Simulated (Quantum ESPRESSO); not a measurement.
# Angle-resolved view of the (110) face of bcc Mo (8-atom slab)

Wanted: the bands by layer, the work function or ionisation potential, and valence spectra of the (110) face of bcc Mo (8-atom slab).

Method: DFT, PBEsol, plane waves, ultrasoft GBRV pseudopotentials, scalar-relativistic, in Quantum ESPRESSO 7.5.

Report form: the programs' logs are mostly left out.

## (1) Starting point

The cell holds 8 atoms: 8 Mo. Its edges and angles: a = 3.147 Å, b = 2.725 Å, c = 29.577 Å, α = 90.0°, β = 90.0°, γ = 54.7°. It derives from Mo. How the cell was made: stoichiometric; both faces alike; layers: 8. Regions: L1, 1 atom (1 Mo); L2, 1 atom (1 Mo); L3, 1 atom (1 Mo); mid, 2 atoms (2 Mo); rest, 3 atoms (3 Mo). Vacuum lies along c.

## (2) Relaxation

Levels and vacuum steps follow bond lengths, so the atoms are relaxed first. 2 atoms are held to stand for the bulk.

The input, relax.in:

```
&control
  calculation = 'relax'
  prefix = 'pes'
  outdir = './tmp'
  pseudo_dir = './pp'
  tprnfor = .true.
  nstep = 45
  forc_conv_thr = 0.00117
/
&system
  ibrav = 0
  nat = 8
  ntyp = 1
  ecutwfc = 40.0
  ecutrho = 200.0
  occupations = 'smearing'
  nbnd = 64
  smearing = 'fd'
  degauss = 0.00367
/
&electrons
  conv_thr = 4.8e-08
  mixing_beta = 0.3
  electron_maxstep = 120
  mixing_mode = 'local-TF'
/
&ions
/
ATOMIC_SPECIES
Mo 95.9500 mo_pbesol_v1.uspp.F.UPF
CELL_PARAMETERS angstrom
 3.147000000 0.000000000 0.000000000
 1.573500000 2.225265040 0.000000000
 0.000000000 0.000000000 29.576855283
ATOMIC_POSITIONS crystal
Mo 0.000000000 0.000000000 0.763328456
Mo 0.500000000 0.000000000 0.688091754
Mo 0.000000000 0.000000000 0.612855053
Mo 0.500000000 0.000000000 0.537618351 0 0 0
Mo 0.000000000 0.000000000 0.462381649 0 0 0
Mo 0.500000000 0.000000000 0.387144947
Mo 0.000000000 0.000000000 0.311908246
Mo 0.500000000 0.000000000 0.236671544
K_POINTS automatic
14 14 1 0 0 0
```

On the command line:

```bash
OMP_NUM_THREADS=1 mpirun -n 4 pw.x -nk 4 -in relax.in > relax.out
```

It took 26 min on 4 MPI ranks of Arm Neoverse V2, shared host.

The run was cut off at its time limit.

## (3) Self-consistent run

The self-consistent run comes first.

The input, scf.in:

```
&control
  calculation = 'scf'
  prefix = 'pes'
  outdir = './tmp'
  pseudo_dir = './pp'
  tprnfor = .true.
/
&system
  ibrav = 0
  nat = 8
  ntyp = 1
  ecutwfc = 40.0
  ecutrho = 200.0
  occupations = 'smearing'
  nbnd = 65
  smearing = 'fd'
  degauss = 0.00367
/
&electrons
  conv_thr = 4.8e-08
  mixing_beta = 0.3
  electron_maxstep = 120
  mixing_mode = 'local-TF'
/
ATOMIC_SPECIES
Mo 95.9500 mo_pbesol_v1.uspp.F.UPF
CELL_PARAMETERS angstrom
 3.146999920 0.000000000 0.000000000
 1.573499960 2.225265680 0.000000000
 0.000000000 0.000000000 29.576855350
ATOMIC_POSITIONS crystal
Mo 0.000000000 0.000000000 0.759489320
Mo 0.500000000 0.000000000 0.688783260
Mo 0.000000000 0.000000000 0.613317570
Mo 0.500000000 0.000000000 0.537618350
Mo 0.000000000 0.000000000 0.462381650
Mo 0.500000000 0.000000000 0.386682430
Mo 0.000000000 0.000000000 0.311216740
Mo 0.500000000 0.000000000 0.240510680
K_POINTS automatic
16 16 1 0 0 0
```

On the command line:

```bash
OMP_NUM_THREADS=1 mpirun -n 4 pw.x -nk 4 -in scf.in > scf.out
```

The job ended after 5.3 min (4 MPI ranks; 21 min of CPU time).

This step gave:

- free energy: -15163.7903 eV
- Fermi energy: 11.04 eV

## (4) Planar potential and vacuum level

pp.x writes the bare plus Hartree potential and average.x takes its planar mean, whose flat part in the vacuum is the vacuum level.

The input, pp.in:

```
&inputpp
  prefix = 'pes'
  outdir = './tmp'
  filplot = 'v.dat'
  plot_num = 11
/
```

The input, average.in:

```
1
v.dat
1.0
400
3
3.779
```

On the command line:

```bash
OMP_NUM_THREADS=1 pp.x -in pp.in > pp.out
OMP_NUM_THREADS=1 average.x < average.in > average.out
```

Run time: 1.6 s. Hardware: 1 MPI rank.

This step gave:

```
work function, upper face : 4.671 eV
work function, lower face : 4.671 eV
```

The planar mean, electrostatic potential oscillates, so the rows of the table below give means over windows of 2.22 Å about each position, cut where the curve ends. Its maxima inside the range that stand out by 2 % of the span (Å: eV): 8.1: -3.42, 10.4: -2.15, 12.6: -1.96, 14.8: -2.09, 17.0: -1.96, 19.2: -2.15, 21.4: -3.42. Its minima: 7.1: -34.2, 9.2: -34.5, 11.5: -34.4, 13.7: -34.5, 15.9: -34.5, 18.1: -34.4, 20.4: -34.5, 22.5: -34.2.

From the Fermi level. The planar mean, electrostatic potential by z; means over each step:

```tsv
z (Å)	planar mean, electrostatic potential (eV)
1.11	4.67
3.33	4.65
5.55	0.421
7.77	-17.5
9.99	-16.1
12.21	-15.9
14.43	-16.1
16.65	-15.9
18.87	-16.1
21.09	-17.8
23.31	-10.6
25.53	4.55
27.75	4.67
```

## (5) Projected DOS and spectra

projwfc.x splits the states by atom and shell, which the spectra need, since each shell has its own cross section.

The input, projwfc.in:

```
&projwfc
  prefix = 'pes'
  outdir = './tmp'
  filpdos = 'pes'
  ngauss = 0
  degauss = 0.01102
  DeltaE = 0.05
  Emin = -18.96
  Emax = 23.04
/
```

On the command line:

```bash
OMP_NUM_THREADS=1 mpirun -n 4 projwfc.x -in projwfc.in > projwfc.out
```

The job ended after 5.3 s (4 MPI ranks; 22 s of CPU time).

This step gave:

```
zero of energy                                 : Fermi level
share of occupied states in no projected shell : 0.0025 of the occupied states in the window
DOS at the Fermi level                         : 5.542 states/eV/cell
```

The DOS has structure finer than the step of the table below, so its rows give means over 0.5 eV, whole bins alone (the curve runs from -8.93 to -0.129 eV). Peaks (eV: height): total -4.03: 11, -3.03: 14, -1.73: 14.3; Mo 4d -3.93: 8.64, -3.03: 13, -1.73: 11.6; Mo 5p -4.23: 1.41, -1.73: 2.24; Mo 5s -4.93: 1.37, -1.73: 0.392.

DOS against E, zero at the Fermi level; means over each step; values in states/eV/cell:

```tsv
E (eV)	total	Mo 4d	Mo 5p	Mo 5s
-8.0	0	0	0	0
-7.5	0.00475	0	3.5e-4	0.00440
-7.0	0.176	5.6e-4	0.0272	0.148
-6.5	0.431	0.00512	0.117	0.309
-6.0	0.685	0.0256	0.246	0.413
-5.5	1.56	0.569	0.431	0.557
-5.0	6.33	4.20	0.965	1.16
-4.5	9.42	6.90	1.30	1.22
-4.0	10.5	8.18	1.33	0.990
-3.5	8.69	7.49	0.828	0.354
-3.0	13.1	12.2	0.834	0.124
-2.5	9.60	8.66	0.767	0.145
-2.0	9.68	8.16	1.26	0.231
-1.5	11.3	9.03	1.85	0.323
-1.0	6.39	4.85	1.29	0.222
-0.5	5.50	4.23	1.08	0.160
```

This run's widths, added to any smearing of the DOS itself: Gaussian 0.6 eV, Lorentzian 0.1 eV. Intensity against binding energy, zero at the Fermi level; values in % of the maximum within 13 eV:

```tsv
binding energy (eV)	21.2 eV	150 eV	1486.7 eV	2984.3 eV	9251.7 eV
-1.0	0.855	0.918	0.828	0.840	0.847
-0.5	3.26	3.56	3.11	3.13	3.08
0.0	23.0	25.3	21.8	22.0	21.4
0.5	43.3	48.2	40.6	41.0	41.1
1.0	54.5	60.4	51.6	52.2	53.2
1.5	79.7	84.0	78.3	79.5	78.7
2.0	78.5	80.2	78.3	79.2	75.6
2.5	83.8	85.3	82.9	82.9	74.8
3.0	99.2	98.9	99.4	99.5	88.5
3.5	76.4	77.0	77.5	79.0	80.0
4.0	72.2	74.5	74.6	78.4	95.9
4.5	60.1	60.9	64.6	69.8	96.8
5.0	35.3	35.5	39.7	44.6	72.1
5.5	9.67	10.3	12.0	14.9	32.8
6.0	1.76	2.58	3.06	4.98	17.8
6.5	0.775	1.38	1.65	3.01	12.3
7.0	0.476	0.760	0.911	1.59	6.32
7.5	0.334	0.389	0.422	0.560	1.49
8.0	0.256	0.270	0.278	0.310	0.500
8.5	0.205	0.214	0.218	0.237	0.343
```

Maxima picked by a test of local sharpness, so broad peaks and shoulders can be missing; peaks within 0.45 eV of a curve's cut are left out. Valence peaks, by row:

```tsv
photon energy (eV)	binding energy (eV)	height (% of the maximum within 13 eV)	main shell	its share (%)
21.2	3.954	72.33	Mo 4d	99.56
21.2	2.954	100	Mo 4d	99.82
21.2	1.704	84.72	Mo 4d	99.58
150	3.954	74.71	Mo 4d	96.13
150	2.904	100	Mo 4d	99.19
150	1.654	87.62	Mo 4d	98.28
1487	4.004	74.65	Mo 4d	95.13
1487	2.954	100	Mo 4d	98.83
1487	1.704	84.22	Mo 4d	97.3
2984	4.054	78.68	Mo 4d	88.83
2984	2.954	100	Mo 4d	97.45
2984	1.704	85.45	Mo 4d	94.25
9252	4.254	100	Mo 4d	54.78
9252	2.954	88.75	Mo 4d	89.18
9252	1.704	83.61	Mo 4d	78.05
```

Shapes are the site's partial DOS without matrix elements, which overweights lines from ligand s bands. The intensity, Mo L-beta2 by emission energy less the core level's binding energy, zero at the Fermi level; read off at these points:

emission energy less the core level's binding energy (eV), intensity, Mo L-beta2 (% of the unpolarised maximum) and a bar:
```
   -8.750        5.0 
   -8.500        5.5 
   -8.250        6.1 
   -8.000        6.8 #
   -7.750        7.6 #
   -7.500        8.6 #
   -7.250        9.8 ##
   -7.000       11.3 ##
   -6.750       13.2 ###
   -6.500       15.7 ###
   -6.250       18.8 ####
   -6.000       23.0 ######
   -5.750       28.4 #######
   -5.500       35.3 ##########
   -5.250       43.5 ############
   -5.000       52.5 ###############
   -4.750       61.5 ##################
   -4.500       69.9 #####################
   -4.250       77.3 #######################
   -4.000       83.5 #########################
   -3.750       88.8 ##########################
   -3.500       93.5 ############################
   -3.250       97.4 #############################
   -3.000       99.7 ##############################
   -2.829      100.0 ##############################
   -2.750       99.7 ##############################
   -2.500       97.9 #############################
   -2.250       95.2 ############################
   -2.000       92.0 ###########################
   -1.750       87.9 ##########################
   -1.500       82.3 ########################
   -1.250       75.5 ######################
   -1.000       68.0 ####################
   -0.750       60.4 ##################
   -0.500       52.9 ###############
   -0.250       45.4 #############
    0.000       37.9 ##########
    0.250       31.0 ########
    0.500       25.1 ######
    0.750       20.4 #####
    1.000       16.8 ####
    1.250       14.1 ###
```

The spectra weight each projected shell by its atomic cross section (Dirac–Hartree–Slater) and angular factor, for unpolarised light with the analyser at 90° from the beam. Broadening, on top of any smearing of the DOS itself: a Gaussian of 0.6 eV and a Lorentzian of 0.1 eV plus 0 times the binding energy (full widths), Fermi edge at 20 K. Each atom is damped by exp[−depth/(λ cos θ)], θ = 60° from the normal, λ from the universal curve. Curves are cut 10 eV under the photon energy, above any shell that the free atom's threshold puts out of reach, or at the lower edge of the window: 9 eV at 21.2 eV, 9 eV at 150 eV, 9 eV at 1486.7 eV, 9 eV at 2984.3 eV and 9 eV at 9251.7 eV. Dipole terms alone, which is rough above 3 keV; no background, satellites or final-state effects.

Share of each shell in the spectrum's area (%), by photon energy:

```tsv
shell	21.2 eV	150 eV	1486.7 eV	2984.3 eV	9251.7 eV
Mo 5s	0.0	2.1	2.4	5.8	27.6
Mo 5p	0.4	0.8	1.6	3.0	6.8
Mo 4d	99.6	97.1	96.1	91.2	65.6
```

At the Fermi level the DOS is 5.54 states/eV a cell, and on the broadened curves Mo 4d holds 80 % of the total there.

## (6) Bands by layer

The bands are solved at chosen points on the fixed potential, and their plane-wave coefficients give each state's share by layer.

bands.in, as its differences from scf.in of step 3:

```diff
@@ -1,3 +1,3 @@
 &control
-  calculation = 'scf'
+  calculation = 'bands'
   prefix = 'pes'
@@ -5,3 +5,3 @@
   pseudo_dir = './pp'
-  tprnfor = .true.
+  verbosity = 'high'
 /
@@ -23,2 +23,3 @@
   mixing_mode = 'local-TF'
+  diago_full_acc = .true.
 /
@@ -39,3 +40,12 @@
 Mo 0.500000000 0.000000000 0.240510680
-K_POINTS automatic
-16 16 1 0 0 0
+K_POINTS crystal
+38
+ 0.50000000 0.00000000 0.00000000 1
+ 0.45000000 0.00000000 0.00000000 1
+ 0.40000000 0.00000000 0.00000000 1
+ 0.35000000 0.00000000 0.00000000 1
+ 0.30000000 0.00000000 0.00000000 1
+ 0.25000000 0.00000000 0.00000000 1
+ ! [... 30 more points ...]
+ 0.44444444 -0.44444444 0.00000000 1
+ 0.47222222 -0.47222222 0.00000000 1
```

On the command line:

```bash
OMP_NUM_THREADS=1 mpirun -n 4 pw.x -nk 4 -in bands.in > bands.out
```

Elapsed: 81 s, on 4 MPI ranks.

A(k,E), total over k along the path and E. Zero: Fermi level.

Values in eV⁻¹, 12 rows by 16 columns, each cell a mean:
```
0.1 0.1 0.1 0.1 0.0 0.3 1.7 0.1 0.1 0.1 0.1 0.0 0.1 0.1 0.1 0.1
1.9 0.5 0.1 0.2 0.1 1.3 2.5 1.7 0.2 0.2 0.1 0.1 1.0 2.8 3.1 2.4
8.2 6.7 3.8 3.6 0.2 4.3 6.2 7.8 5.7 4.1 2.8 1.5 3.6 3.7 2.6 6.8
2.4 2.2 3.8 3.7 4.3 6.2 3.3 2.2 3.0 3.4 4.3 5.6 4.5 2.9 3.3 3.2
2.4 2.0 3.9 3.7 7.1 3.3 1.5 2.7 1.9 4.0 4.3 2.8 1.7 3.3 3.3 2.4
2.4 5.7 6.9 9.3 8.5 2.3 2.1 2.7 6.4 7.8 9.1 7.9 5.5 3.5 4.6 2.7
3.3 5.9 4.4 2.8 4.7 3.7 2.5 4.0 6.2 3.5 3.0 6.6 5.9 4.9 5.1 3.5
5.7 3.7 2.7 2.5 2.1 4.1 3.7 5.3 3.2 2.8 2.2 3.0 5.7 8.0 7.6 6.0
4.0 4.4 3.4 1.2 4.1 6.3 4.8 4.2 4.4 2.3 1.8 4.0 5.8 4.4 4.0 4.0
3.3 2.6 2.7 4.2 2.1 2.2 5.1 3.0 2.5 3.3 3.7 1.8 0.2 0.2 0.2 2.8
0.1 0.2 1.7 1.9 0.9 0.1 0.2 0.1 0.5 1.9 1.9 0.6 0.1 0.1 0.1 0.1
0.1 0.1 0.4 1.1 0.1 0.1 0.1 0.1 0.1 0.7 0.9 0.1 0.0 0.0 0.0 0.1
```
Columns: k along the path (Å⁻¹) from 0 to 6.20 (not evenly spaced); rows upwards: E (eV) from -7.7 to 3.7.

A(k,E), top over k along the path and E. Zero: Fermi level.

Values in eV⁻¹, 12 rows by 16 columns, each cell a mean:
```
0.04 0.02 0.01 0.02 0.01 0.08 0.44 0.03 0.02 0.02 0.01 0.01 0.02 0.03 0.03 0.04
0.54 0.14 0.04 0.04 0.02 0.36 0.73 0.49 0.05 0.04 0.04 0.04 0.29 0.79 0.89 0.66
2.12 1.76 0.92 0.95 0.06 1.22 1.79 2.05 1.41 1.03 0.73 0.43 1.00 0.84 0.68 1.75
0.62 0.66 1.06 0.95 1.14 1.65 0.70 0.58 0.88 0.94 1.10 1.46 1.25 0.72 0.80 0.86
0.62 0.61 1.19 1.02 2.06 0.88 0.38 0.70 0.67 1.17 1.26 0.93 0.52 1.25 1.19 0.60
0.56 1.44 1.75 2.41 1.99 0.51 0.47 0.69 1.60 1.99 2.26 1.99 1.39 0.80 1.09 0.63
1.00 1.41 0.87 0.54 1.15 1.01 0.71 1.15 1.35 0.66 0.61 1.55 1.40 1.15 1.21 1.05
1.18 0.90 0.75 0.67 0.54 1.00 0.84 1.10 0.84 0.75 0.61 0.82 1.57 2.01 1.84 1.28
1.06 1.18 0.91 0.33 1.04 1.55 1.25 1.12 1.18 0.64 0.50 0.99 1.21 0.98 0.89 1.07
0.73 0.54 0.68 1.03 0.48 0.45 1.19 0.64 0.56 0.82 0.92 0.41 0.05 0.05 0.05 0.60
0.03 0.04 0.39 0.53 0.18 0.03 0.05 0.03 0.09 0.49 0.50 0.12 0.02 0.02 0.02 0.03
0.01 0.01 0.07 0.17 0.02 0.01 0.02 0.01 0.01 0.12 0.14 0.01 0.01 0.01 0.01 0.01
```
Columns: k along the path (Å⁻¹) from 0 to 6.20 (not evenly spaced); rows upwards: E (eV) from -7.7 to 3.7.

A(k,E), middle over k along the path and E. Zero: Fermi level.

Ten even steps from '0' (0.01 eV⁻¹) to '9' (4.96 eV⁻¹), each cell a mean:
```
000000000001100000000000000000
000000000001000000000000000000
000000000002100000000000001000
331000000011232000000001243233
866212200043576511310012321127
122755410132112465441223332131
210111243443320011123443212222
020022224421112012223300101120
112022133511012012122000200111
213124666121212323563123111322
123766578311012567669954534421
012452234211101353122573134210
346532222221235643223345454533
653122200322465112220133444566
222200001542222210000245789322
332320013354332231002336531433
235133231245324314223110000132
310212311104421111331100000003
000111111000000011111100000000
000010010000000001001000000000
000001210000000001210000000000
000000000000000000000000000000
```
Columns: k along the path (Å⁻¹) from 0 to 6.20 (not evenly spaced); rows upwards: E (eV) from -7.7 to 3.7.

Peaks of A(k,E) at the labelled points: for each region the eleven nearest the zero at most, each over 6 % of that point's highest, and the highest may be left out; weight and spread sum the levels within three half widths or 0.3 eV, so near peaks share levels. Peaks of the spectral function, the first 40 of 165 rows:

```tsv
point	weight on	E (eV)	A (1/eV)	weight near the peak	rms spread of levels (eV)
(½,0)	total	-3.98	8.553	2	0
(½,0)	total	-3.36	11.48	4	0.058
(½,0)	total	-3.28	11.76	6	0.157
(½,0)	total	-3	10.04	6	0.195
(½,0)	total	-2.8	9.332	4	0.109
(½,0)	total	-1.42	8.139	2	0
(½,0)	total	-0.64	8.183	2	0
(½,0)	total	0.38	8.169	2	0
(½,0)	total	1.46	19.36	10	0.136
(½,0)	total	1.68	18.08	8	0.108
(½,0)	total	2.34	4.361	1	0
(½,0)	top	-4.52	2.279	0.543	0
(½,0)	top	-3.98	2.14	0.503	0
(½,0)	top	-3.28	2.128	1.277	0.16
(½,0)	top	-3	3.094	1.69	0.181
(½,0)	top	-2.8	3.079	1.326	0.109
(½,0)	top	-1.42	1.744	0.426	0
(½,0)	top	-0.64	2.271	0.557	0
(½,0)	top	0.38	2.01	0.491	0
(½,0)	top	1.48	4.854	2.617	0.135
(½,0)	top	1.68	5.079	2.129	0.105
(½,0)	top	2.34	1.349	0.314	0
(½,0)	middle	-4.5	3.589	0.866	0
(½,0)	middle	-3.98	2.817	0.646	0
(½,0)	middle	-3.38	5.766	1.864	0.057
(½,0)	middle	-3	3.237	1.814	0.191
(½,0)	middle	-2.8	2.386	1.111	0.108
(½,0)	middle	-1.42	3.332	0.823	0
(½,0)	middle	-0.64	2.338	0.565	0
(½,0)	middle	0.38	3.607	0.891	0
(½,0)	middle	1.46	7.175	3.429	0.135
(½,0)	middle	1.68	5.685	2.744	0.111
(½,0)	middle	2.34	1.437	0.329	0
Γ	total	-1.78	6.179	4	0.114
Γ	total	-1.5	14.61	9	0.171
Γ	total	-1.42	14.55	8	0.127
Γ	total	-1.28	14.91	8	0.154
Γ	total	-1.02	6.832	5	0.163
Γ	total	-0.88	5.921	2	0.079
Γ	total	-0.38	4.57	1	0
```

States with weight above 0.08 nearest the zero at (½,0) of the zone, within the window kept, -7.1 to 3.7 eV (levels that the program groups as degenerate share a row):

```tsv
E (eV)	weight, total	weight, top	weight, middle
-2.79	2.00	0.68	0.47
-1.41	2.00	0.43	0.82
-0.64	2.00	0.56	0.56
0.39	2.00	0.49	0.89
1.34	2.00	0.49	0.68
1.45	2.00	0.43	0.99
1.49	2.00	0.56	0.52
1.67	2.00	0.70	0.45
1.70	2.00	0.44	0.78
2.35	1.00	0.31	0.33
```

States with weight above 0.08 nearest the zero at Γ of the zone, within the window kept, -7.1 to 3.7 eV (levels that the program groups as degenerate share a row):

```tsv
E (eV)	weight, total	weight, top	weight, middle
-1.26	1.00	0.46	0.04
-1.24	1.00	0.47	0.03
-1.02	1.00	0.34	0.15
-0.87	1.00	0.26	0.35
-0.38	1.00	0.27	0.45
0.12	1.00	0.25	0.44
0.62	1.00	0.19	0.46
0.97	1.00	0.33	0.14
1.10	1.00	0.28	0.42
1.12	1.00	0.15	0.48
```

States with weight above 0.08 nearest the zero at (0,½) of the zone, within the window kept, -7.1 to 3.7 eV (levels that the program groups as degenerate share a row):

```tsv
E (eV)	weight, total	weight, top	weight, middle
-1.44	1.00	0.26	0.35
-1.25	1.00	0.20	0.46
-0.14	1.00	0.26	0.43
0.04	1.00	0.20	0.36
0.30	1.00	0.14	0.50
0.53	1.00	0.14	0.60
0.86	1.00	0.29	0.23
1.23	1.00	0.38	0.12
1.27	1.00	0.32	0.24
1.50	1.00	0.28	0.37
```

States with weight above 0.08 nearest the zero at (½,½) of the zone, within the window kept, -7.1 to 3.7 eV (levels that the program groups as degenerate share a row):

```tsv
E (eV)	weight, total	weight, top	weight, middle
-2.79	2.00	0.68	0.47
-1.41	2.00	0.43	0.82
-0.64	2.00	0.56	0.56
0.39	2.00	0.49	0.89
1.34	2.00	0.49	0.68
1.45	2.00	0.43	0.99
1.49	2.00	0.56	0.52
1.67	2.00	0.70	0.45
1.70	2.00	0.44	0.78
2.35	1.00	0.31	0.33
```

## (7) Outcome

```
work function                                                                 : 4.67 eV
states held at the top                                                        : -1.24 eV at Γ (47 % on each face); -1.26 eV at Γ (46 % on each face)
Mo 4d centre of the filled part above −10 eV, from the plotted curve, middle  : -2.85 eV
Mo 4d centre of the filled part above −10 eV, from the plotted curve, layer 3 : -2.86 eV
Mo 4d centre of the filled part above −10 eV, from the plotted curve, layer 1 : -2.40 eV
```

What this shows: The Fermi level of the (110) face of bcc Mo (8-atom slab) lies 4.67 eV below the vacuum. 2 levels of weight over 0.3 between −3.0 and 3.0 eV at the labelled points keep to the outer layers (over 36 % in the top region, under 6 % in the middle), as surface states do (in so thin a slab a quantum-well level with a node in the middle can look the same); of these the nearest to the zero is at -1.24 eV (Γ). At 21.2 eV the valence spectrum has its highest listed peaks within 8.55 eV at 1.7 eV (Mo 4d), 3.0 eV (Mo 4d) and 4.0 eV (Mo 4d). At 1486.7 eV the valence spectrum has its highest listed peaks within 8.55 eV at 1.7 eV (Mo 4d), 3.0 eV (Mo 4d) and 4.0 eV (Mo 4d). The shell named is the one with most of the intensity, cross sections included, not always the one with most states there. In the main run, from 1486.7 eV towards hard X-rays the Mo 5s share grows by 25 points, as its cross section falls more slowly with photon energy than those of the shells it gains on. Small or evenly spaced maxima in the DOS and spectra can be ripples of the k-mesh or the slab's few quantum-well levels.

[Logs are printed without paths, hosts, clocks, repeated set-up lines and the standing remarks that a program may print on its own settings, such as how far it seeks lower states.]

[Hosts, paths, dates, database ids (printed as entryN), source tags and the programs' standing remarks are cut or masked in the printed files.]

[Maps of the electrostatic potential energy from the unnamed code leave out the sawtooth potential of an applied field or a dipole correction, so their vacuum need not be flat; work functions include it.]
